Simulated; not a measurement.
# Honeycomb GeS monolayer in a perpendicular field

Wanted: the out-of-plane response of the honeycomb GeS monolayer. A positive field points along +c.

Main program and level: unnamed code; plane-wave DFT, PBE-D3(BJ), built-in PAW.

Report form: the programs' logs are mostly left out.

**1. The starting structure**

The cell holds 2 atoms: 1 S and 1 Ge. Cell: a = 3.490 Å, b = 3.490 Å, c = 33.760 Å, α = 90.0°, β = 90.0°, γ = 120.0°. Vacuum lies along c.

**2. Relaxation**

The starting cell is a guess, so the in-plane lattice and the atoms are relaxed first, with the slab cut off from its images along the normal.

The input, input.yaml:

```yaml
crystal:
  lattice:
    - [3.49, 0.0, 0.0]
    - [-1.745, 3.0224286592, 0.0]
    - [0.0, 0.0, 33.7599999984]
  atoms:
    - { symbol: S, position: [0.6666666667, 0.3333333333, 0.4798578199] }
    - { symbol: Ge, position: [0.3333333333, 0.6666666667, 0.5201421801] }
  periodic: [true, true, false]
kpoints:
  mp_grid: { grid: [12, 12, 1] }
hamiltonian:
  xc: pbe
  dispersion: d3bj
scf:
  occupations: { method: fermi_dirac, width: 0.05 }
  convergence: { dr2_threshold: 1.0e-09 }
relax:
  f_tol: 0.004
  max_steps: 90
  cell: {}
output:
  write_potential: true
  write_density: true
  volumetric_format: npy
```

The run is started by

```sh
> dft run input.yaml --threads 2 --pin off --max-ram 3072MiB --backend cpu --events-out ev --progress --plain --runs-dir out
```

Elapsed: 21 s, on 2 threads of Intel Xeon Platinum 8488C (Sapphire Rapids), shared host; peak memory 0.59 GiB; 40 s of CPU time.

Step by step:

| step | energy less that of the first step (eV) | largest force component (eV/Å) | volume (Å³) |
| --- | --- | --- | --- |
| 1 | 0.0000 | 0.0449 | 356.11 |
| 2 | -0.0012 | 0.0252 | 353.82 |
| 3 | -0.0015 | 0.0160 | 351.91 |
| 4 | -0.0015 | 0.0265 | 351.61 |
| 5 | -0.0015 | 0.0001 | 351.92 |
| 6* | -0.0014 | 0.0001 | 351.92 |

Relaxation steps marked * repeat the geometry before them on a plane-wave basis chosen anew for their cell, so energy and pressure can jump there. Relaxation step 4 was tried and not accepted.

The run keeps the 6 symmetry operations that it works with, so distortions that break them were not tested.

```csv
cell as run,before,after,change
a (Å),3.490,3.469,-0.6 %
b (Å),3.490,3.469,-0.6 %
```

Final coordinates:

```cif
data_structure
_symmetry_space_group_name_H-M 'P 1'
_symmetry_Int_Tables_number 1
_cell_length_a 3.4694
_cell_length_b 3.4694
_cell_length_c 33.7600
_cell_angle_alpha 90.000
_cell_angle_beta 90.000
_cell_angle_gamma 120.000
_cell_volume 351.92
loop_
_atom_site_label
_atom_site_type_symbol
_atom_site_fract_x
_atom_site_fract_y
_atom_site_fract_z
_atom_site_occupancy
S1 S 0.66667 0.33333 0.47981 1
Ge2 Ge 0.33333 0.66667 0.52019 1
```

This step gave:

- gap on the k-mesh: 2.543 eV

The lattice constant a goes from 3.490 to 3.469 Å.

**3. Atoms held, field 0**

A sawtooth potential applies the field, turning back in the middle of the vacuum. With the dipole correction the typed value is the field outside the slab. The induced dipole is small, so the SCF threshold is tight.

The cell differs from the one that the last finished run ended in (c 33.760 → 19.363 Å).

The input, input.yaml:

```yaml
crystal:
  lattice:
    - [3.4693901221, 0.0, 0.0]
    - [-1.734695061, 3.0045799814, 0.0]
    - [0.0, 0.0, 19.3634027262]
  atoms:
    - { symbol: S, position: [0.6666666667, 0.3333333333, 0.4647943405] }
    - { symbol: Ge, position: [0.3333333333, 0.6666666667, 0.5352056595] }
kpoints:
  mp_grid: { grid: [18, 18, 1] }
  band_path:
    path: [[0, 0, 0], [0.5, 0, 0], [0.33333333, 0.33333333, 0], [0, 0, 0]]
    npoints: 16
hamiltonian:
  xc: pbe
  dispersion: d3bj
scf:
  occupations: { method: fermi_dirac, width: 0.02585 }
  convergence: { dr2_threshold: 1.0e-10 }
efield:
  axis: 3
  dipole_correction: true
  ramp_position: 0.97
  ramp_width: 0.06
  amplitude: 0
output:
  dos: { projected: true, e_range: [-6, 5] }
  write_potential: true
  write_density: true
  volumetric_format: npy
  elf: true
```

Elapsed: 7.2 s, on 2 threads; peak memory 0.51 GiB.

This step gave:

```
gap on the k-mesh                  : 2.520 eV
dipole along the normal            : 0.04125 e·Å
gap along the path                 : 2.515 eV
smallest direct gap along the path : 2.733 eV
step between the vacuum levels     : -0.7160 eV
ionisation energy, upper face      : 5.840 eV
electron affinity, upper face      : 3.325 eV
ionisation energy, lower face      : 6.556 eV
gap, the smaller of path and mesh  : 2.515 eV
```

Running mean over a fixed 2.7 Å (it still follows the layers) of the planar mean; the ramp of the sawtooth is left out. Electron's electrostatic potential energy less the Fermi level against z:

z (Å), electron's electrostatic potential energy less the Fermi level (eV) and a bar from the least value:
```
     2.87       5.28 ##############################
     3.30       5.28 ##############################
     3.59       5.28 ##############################
     4.02       5.28 ##############################
     4.30       5.28 ##############################
     4.73       5.28 ##############################
     5.02       5.28 ##############################
     5.45       5.27 ##############################
     5.88       5.26 ##############################
     6.17       5.23 ##############################
     6.60       5.08 #############################
     6.88       4.79 #############################
     7.32       3.61 ##########################
     7.60       2.43 #######################
     8.03       0.48 #################
     8.46      -1.42 #############
     8.75      -2.75 #########
     9.18      -4.83 ####
     9.47      -5.90 #
     9.90      -6.23 
    10.18      -5.52 ##
    10.61      -3.90 ######
    10.90      -2.72 #########
    11.33      -0.94 ##############
    11.76       1.09 ###################
    12.05       2.39 ######################
    12.48       3.77 ##########################
    12.77       4.19 ###########################
    13.20       4.44 ############################
    13.48       4.51 ############################
    13.91       4.55 ############################
    14.34       4.56 ############################
    14.63       4.56 ############################
    15.06       4.56 ############################
    15.35       4.56 ############################
    15.78       4.56 ############################
    16.06       4.56 ############################
    16.49       4.56 ############################
```

The density of states has structure finer than the step of the table below, so its rows give means over 0.25 eV, whole bins alone (the curve runs from -6 to 3.21 eV). Peaks (eV: height): -4.400: 4.91, -3.600: 2.88, -1.950: 5.73, -1.310: 7.36, 1.720: 3.51.

Table of density of states by energy, zero at the Fermi level of the run, which the smearing sets inside the gap; means over each step:

```csv
energy (eV),density of states (states/eV a cell)
-5.50,0
-5.25,0.190
-5.00,0.428
-4.75,0.522
-4.50,2.70
-4.25,2.28
-4.00,0.806
-3.75,1.58
-3.50,1.77
-3.25,1.11
-3.00,1.39
-2.75,0.875
-2.50,0.704
-2.25,0.616
-2.00,2.41
-1.75,2.03
-1.50,2.36
-1.25,2.25
-1.00,0
-0.75,0
-0.50,0
-0.25,0
0.00,0
0.25,0
0.50,0
0.75,0
1.00,0
1.25,0.691
1.50,1.93
1.75,2.44
2.00,1.48
2.25,1.07
2.50,0.267
2.75,0
3.00,0.533
```

Projected DOS per atom over height of the atomic layer and energy from the Fermi level. Layers: S Ge from below.

Ten even steps from '_' (0.00 states/eV) to '@' (1.43 states/eV), each cell a mean:
```
..::
____
::++
++%%
--++
____
____
____
____
____
==--
%%##
##**
--__
++..
**::
@@--
**::
@@++
....
____
____
```
Columns: height of the atomic layer (Å) from 9 to 10.4; rows upwards: energy from the Fermi level (eV) from -5.96 to 3.22.

The electronic bands at the labelled points (eV, zero at the Fermi level of the run, which the smearing sets inside the gap):

| point | band 7 | band 8 | band 9 | band 10 | band 11 | band 12 | band 13 | band 14 |
| --- | --- | --- | --- | --- | --- | --- | --- | --- |
| Γ | -7.48 | -1.60 | -1.60 | -1.59 | 1.89 | 4.02 | 4.02 | 4.26 |
| halfway | -7.41 | -4.20 | -2.40 | -1.31 | 1.64 | 3.89 | 4.51 | 5.25 |
| M | -8.60 | -4.23 | -3.00 | -2.13 | 1.33 | 2.91 | 4.40 | 5.94 |
| halfway | -8.51 | -4.59 | -3.59 | -1.98 | 1.73 | 3.70 | 3.76 | 6.50 |
| K | -8.47 | -5.27 | -3.46 | -1.96 | 1.39 | 3.61 | 4.63 | 7.80 |
| halfway | -7.49 | -4.22 | -3.22 | -1.28 | 2.17 | 3.64 | 4.31 | 5.61 |
| Γ | -7.48 | -1.60 | -1.60 | -1.59 | 1.89 | 4.02 | 4.02 | 4.26 |

Electrostatic potential energy in the ca plane at fractional y = 0.333, with atoms of S within 0.2 Å of it. With pseudopotentials it is smooth inside the atoms' cores, unlike the true potential.

Ten even steps from '0' (-28 eV) to '9' (3 eV), each cell a mean:
```
99999999999999999986347788899999999999999999
99999999999999999850002789999999999999999999
99999999999999999820000689999999999999999999
99999999999999999830001689999999999999999999
99999999999999999972015788999999999999999999
99999999999999999998777777899999999999999999
99999999999999999999887666899999999999999999
99999999999999999999987656899999999999999999
99999999999999999998887767899999999999999999
```
Columns run along c (16.0 Å, from fractional 0.09 to 0.91 of the cell; values clipped at the 3rd and 97th percentile), rows up along a (3.5 Å). Atoms in or near the plane, at fractional coordinates: S at (0.46, 0.67).

ELF in the ca plane at fractional y = 0.333, with atoms of S within 0.2 Å of it. It is the smooth field of the valence electrons, not physical close to the nuclei.

Ten even steps from '0' (0.00) to '9' (0.92), each cell a mean:
```
00000000000000025789887533331000000000000000
00000000000000247998678631000000000000000000
00000000000001258996027631000000000000000000
00000000000000258997248631000000000000000000
00000000000000136899888632110000000000000000
00000000000000013577876434553100000000000000
00000000000000000012333345776410000000000000
00000000000000000000122345787420000000000000
00000000000000001245554345665310000000000000
```
Columns run along c (16.0 Å, from fractional 0.09 to 0.91 of the cell), rows up along a (3.5 Å). Atoms in or near the plane, at fractional coordinates: S at (0.46, 0.67).

Valence density in the ca plane at fractional y = 0.333, with atoms of S within 0.2 Å of it. It is the smooth field of the valence electrons, not physical close to the nuclei.

Ten steps, logarithmic in the rise over the least value, from '0' (0.0 e/Å³) to '9' (1.1 e/Å³), each cell a mean:
```
00000000000000013578998765432100000000000000
00000000000000014689999764321100000000000000
00000000000000024799789864321000000000000000
00000000000000024799999864321000000000000000
00000000000000013589998765432100000000000000
00000000000000012457887766532100000000000000
00000000000000001235566776543100000000000000
00000000000000001234556777643100000000000000
00000000000000001346677766542100000000000000
```
Columns run along c (16.0 Å, from fractional 0.09 to 0.91 of the cell), rows up along a (3.5 Å). Atoms in or near the plane, at fractional coordinates: S at (0.46, 0.67).

The gap is 2.51 eV, with the valence edge 5.84 eV and the conduction edge 3.32 eV under the upper vacuum level.

**4. Single point, field 0.1 V/Å**

Edit input.yaml of step 3 so:

```diff
@@ -24,5 +24,4 @@
   ramp_width: 0.06
-  amplitude: 0
+  amplitude: 0.1
 output:
-  dos: { projected: true, e_range: [-6, 5] }
   write_potential: true
@@ -30,2 +29 @@
   volumetric_format: npy
-  elf: true
```

The job ended after 7.8 s (2 threads; peak memory 0.49 GiB; 15 s of CPU time).

The dipole is 0.0630 e·Å, 0.0218 e·Å from its value without field, and the gap 2.515 eV.

**5. Single point, field -0.1 V/Å**

Edit input.yaml of step 4 so:

```diff
@@ -24,3 +24,3 @@
   ramp_width: 0.06
-  amplitude: 0.1
+  amplitude: -0.1
 output:
```

Run time: 6.7 s. Hardware: 2 threads; peak memory 0.48 GiB; 13 s of CPU time.

The dipole is 0.0194 e·Å, -0.0218 e·Å from its value without field, and the gap 2.515 eV.

**6. Response, atoms held**

This step: plane-wave DFT, PBE-D3(BJ), built-in PAW; response to a field along the normal, atoms held.

The dipoles give the slope, and the difference of two potentials shows where the field is screened.

This step gave:

```yaml
equivalent_conductor_thickness_p_eps_0ae: 3.782 Å
distance_between_the_outer_atoms: 1.363 Å
```

Dipole of the cell against applied field:

```csv
applied field (V/Å),dipole of the cell (e·Å)
-0.1000,0.0194
0.0000,0.0412
0.1000,0.0630
```

Local field over the applied field, running mean. From the potentials at -0.1 and 0.1 V/Å; running mean over 2.5 Å. Table of local field over applied field by z:

```
z (Å)  local field over applied field
 4.02                           1.000
 4.45                           0.999
 4.73                           0.998
 5.16                           0.995
 5.59                           0.988
 6.02                           0.971
 6.31                           0.948
 6.74                           0.886
 7.17                           0.779
 7.60                           0.637
 7.89                           0.534
 8.32                           0.374
 8.75                           0.229
 9.04                           0.152
 9.47                          0.0787
 9.90                          0.0584
10.33                          0.0938
10.61                           0.150
11.04                           0.271
11.47                           0.414
11.76                           0.512
12.19                           0.660
12.62                           0.794
13.05                           0.891
13.34                           0.932
13.77                           0.968
14.20                           0.986
14.63                           0.994
14.92                           0.997
15.35                           0.999
```

Electrons, planar mean, per unit field. Table of induced electron density by z:

```csv
z (Å),induced electron density (e/Å³ per V/Å)
4.02,1.3e-6
4.30,2.6e-6
4.59,5.2e-6
4.88,1.0e-5
5.31,2.8e-5
5.59,5.3e-5
5.88,9.9e-5
6.17,1.8e-4
6.45,3.3e-4
6.74,5.8e-4
7.03,0.00101
7.32,0.00167
7.75,0.00303
8.03,0.00362
8.32,0.00320
8.61,0.00198
8.89,0.00123
9.18,0.00101
9.47,3.0e-4
9.90,-5.5e-4
10.18,-6.4e-4
10.47,-6.1e-4
10.76,-4.3e-4
11.04,-0.00174
11.33,-0.00309
11.62,-0.00340
12.05,-0.00256
12.34,-0.00179
12.62,-0.00117
12.91,-7.3e-4
13.20,-4.5e-4
13.48,-2.7e-4
13.77,-1.6e-4
14.06,-8.9e-5
14.49,-3.7e-5
14.77,-2.0e-5
15.06,-1.1e-5
15.35,-5.8e-6
```

The smaller of the gaps on the path and on the k-mesh, counted as 0 under 0.03 eV. The gap stays at 2.51 eV for applied field from -0.1 to 0.1 V/Å.

By hand: between -0.1 and 0.1 V/Å the dipole changes by 0.04357 e·Å, a slope of 0.2179 e·Å²/V. A perfect conductor of thickness t has p = ε₀AEt, so t = 180.95 × 0.2179 / 10.424 = 3.78 Å (e/ε₀ = 180.95 V·Å, A in Å²).

The induced dipole is that of a conductor 3.78 Å thick.

**7. Results**

| Property | Result |
| --- | --- |
| gap without field | 2.51 eV |
| ionisation energy, upper face | 5.84 eV |
| electron affinity, upper face | 3.32 eV |
| step between the vacuum levels | -0.716 eV |
| equivalent conductor thickness, atoms held | 3.78 Å |

What this shows: The induced dipole equals that of a perfect conductor 3.78 Å thick, while the outer atoms lie 1.36 Å apart; an out-of-plane ε follows only once a thickness t is chosen, by 1 − 1/ε = 3.78 Å / t. The two faces differ: the vacuum level above lies 0.72 eV lower than the one below. The gap stays within 0.01 eV of 2.51 eV over the fields run, up to 0.1 V/Å in size. Semilocal functionals give gaps that are too small, and excitons are not included. Spin-orbit coupling is left out.

[Logs are printed without paths, hosts, clocks, repeated set-up lines and the standing remarks that a program may print on its own settings, such as how far it seeks lower states.]

[Hosts, paths, dates, database ids (printed as entryN), source tags and the programs' standing remarks are cut or masked in the printed files.]

[Maps of the electrostatic potential energy from the program leave out the sawtooth potential of an applied field or a dipole correction, so their vacuum need not be flat; planar profiles and work functions include it.]
